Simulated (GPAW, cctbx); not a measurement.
## What do these deviations say about the bonding?

SrV2Bi2, P-3m1 (no. 164), a = 4.6637 Å, b = 4.6637 Å, c = 7.9227 Å, α = 90.00°, β = 90.00°, γ = 120.00°.

```
atom  mult.    x    y       z
 Bi1      2  1/3  2/3  0.2650
 Sr1      1    0    0       0
  V1      2  1/3  2/3  0.6184
```

The cell comes from substitution in a known structure type and wasn't matched to any measured phase.

Absolute values of the static structure factors of the conventional cell from DFT (PBE, GPAW) against free spherical atoms, in electrons:

| hkl | d (Å) | free atoms | crystal |
| --- | --- | --- | --- |
| 001 | 7.923 | 11.12 | 11.26 |
| 100 | 4.039 | 62.70 | 62.98 |
| 002 | 3.961 | 113.36 | 113.60 |
| 101 | 3.598 | 53.61 | 53.43 |
| 1 0 -1 | 3.598 | 161.20 | 161.37 |
| 102 | 2.828 | 93.24 | 93.11 |
| 1 0 -2 | 2.828 | 107.44 | 107.58 |
| 003 | 2.641 | 91.42 | 91.39 |
| 110 | 2.332 | 200.34 | 200.27 |
| 111 | 2.237 | 7.75 | 7.80 |

**Question.** Which way does charge move, and which reflections show it best?

Project each element's phase sum on the total phase. |F| rises if density moves to atoms that scatter in phase and falls if it moves to atoms that scatter against it; the rule is for low angles, since changes of shape take over beyond. Where all elements are in phase the terms compete, and the compactness of the donor's and the acceptor's density matters too.

| hkl | Bi in phase | Sr in phase | V in phase | change (e) | (%) |
| --- | --- | --- | --- | --- | --- |
| 001 | +0.2 | -1.0 | +1.5 | +0.14 | +1.3 |
| 100 | +1.0 | -1.0 | +1.0 | +0.28 | +0.4 |
| 002 | +2.0 | -1.0 | -0.2 | +0.24 | +0.2 |
| 101 | +1.6 | -1.0 | -1.9 | -0.18 | -0.3 |
| 1 0 -1 | +1.8 | +1.0 | -0.4 | +0.17 | +0.1 |
| 102 | +1.3 | +1.0 | -1.8 | -0.13 | -0.1 |
| 1 0 -2 | +0.7 | +1.0 | +1.6 | +0.15 | +0.1 |
| 003 | +0.6 | +1.0 | +1.2 | -0.03 | 0.0 |

Low-angle reflections that set elements apart and change by more than 0.05 e: 001, 100, 002, 101, 1 0 -1 and 102 (003 hardly moves and tells little). The signs fit a gain of density on Bi and a loss on Sr, apart from 101. The best witness is 001, +1.3 %, where Bi enters with +0.2. The real-space density agrees: Voronoi charges Bi -0.15, Sr +0.26, V +0.02 e. The shortest bond, Bi–V, has Δρ = +0.05 e/Å³ at its midpoint. Limits: a ferromagnetic start is the only order tried, and the real ground state may be antiferromagnetic or insulating.

What the underlying runs cost (SrV2Bi2), on shared hosts:

| program | run | level | atoms | k-mesh | cutoff | hardware | wall time |
| --- | --- | --- | --- | --- | --- | --- | --- |
| GPAW | relaxation | PBE, spin-polarised | 5 | 5×5×3 | 570 eV | 4 MPI ranks of Intel Xeon Platinum 8488C (Sapphire Rapids) | 7.1 min |
| GPAW | SCF and density | PBE, spin-polarised | 5 | 6×6×3 | 450 eV | 4 MPI ranks of Intel Xeon Platinum 8488C (Sapphire Rapids) | 47 s |
| cctbx | structure factors | – | – | – | – | 1 thread of Intel Xeon Platinum 8488C (Sapphire Rapids) | 0.43 s |

Each time is that of one step. Some steps read the files of earlier runs, which need not all be listed here.

[Outputs are excerpts: Python notices, other lines and further rows are left out; steps that failed or that the build refused (PBEsol, TPSS) are not shown.]

[Logs are printed without paths, hosts, clocks, repeated set-up lines and the standing remarks that a program may print on its own settings, such as how far it seeks lower states.]
